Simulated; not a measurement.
Records of electronic-structure calculations.

**Is SnMoPd in the AlB2 type a stable metal?**

The structure is hexagonal, space group P-6m2 (No. 187). The conventional cell has a = 4.554 Å, b = 4.554 Å, c = 2.928 Å, α = 90.00°, β = 90.00°, γ = 120.00°. Mo has 2 Mo at 2.93 Å and 6 Sn at 3.01 Å and 6 Pd at 3.01 Å nearest. Nearest to Sn lie 3 Pd at 2.63 Å and 2 Sn at 2.93 Å and 6 Mo at 3.01 Å. Nearest to Pd lie 3 Sn at 2.63 Å and 2 Pd at 2.93 Å and 6 Mo at 3.01 Å. Farther neighbours are not listed.

```xyz
3
Lattice="4.5543 0.0000 0.0000 -2.2771 3.9441 0.0000 0.0000 0.0000 2.9282" Properties=species:S:1:pos:R:3 pbc="T T T"
Mo    0.0000    0.0000    0.0000
Sn    0.0000    2.6294    1.4641
Pd    2.2771    1.3147    1.4641
```

```
method                                              : DFT PBE, scalar-relativistic, plane waves, PAW; PAW set soft_1
program                                             : unnamed code
settings of one run                                 : cutoff 420 eV, 6×6×8 k-mesh, Methfessel-Paxton occupations, smearing width 0.2 eV, 3×3×2 q-mesh, PAW set soft 1
cost                                                : 6 runs, 3.2 min in all on 4 threads of Intel Xeon at 2.80GHz (Skylake/Cascade Lake), shared host (the runs of this entry)
notes                                               : The structure was built from a prototype and need not be the compound’s stable phase. The program’s warnings: phonon interpolation lacks quadrupole term and vibrations at or below zero. The structure is a hand-built model. The structure was built by hand as an ordered model, and its stability against other phases was not tested.
phonon run of the rows without a label of their own : PBE, q 3×3×2, k 6×6×8
softest mode on the q mesh                          : -68.6 cm⁻¹ at q = (-0.333, 0.333, 0.5)
highest frequency, solved or plainly interpolated   : 221 cm⁻¹
```

The lattice is dynamically unstable at this level: a mode at q = (-0.333, 0.333, 0.5) is imaginary, 68.6i cm⁻¹, so no harmonic coupling constant or resistivity is defined for this structure. These meshes are coarse, and single modes of a metal can move by tens of cm⁻¹ with the k mesh. The phonon runs are not spin-polarised.

[Logs are printed without paths, hosts, clocks, repeated set-up lines and the standing remarks that a program may print on its own settings, such as how far it seeks lower states.]

[Hosts, paths, dates, database ids (printed as entryN), source tags and the programs' standing remarks are cut or masked in the printed files.]
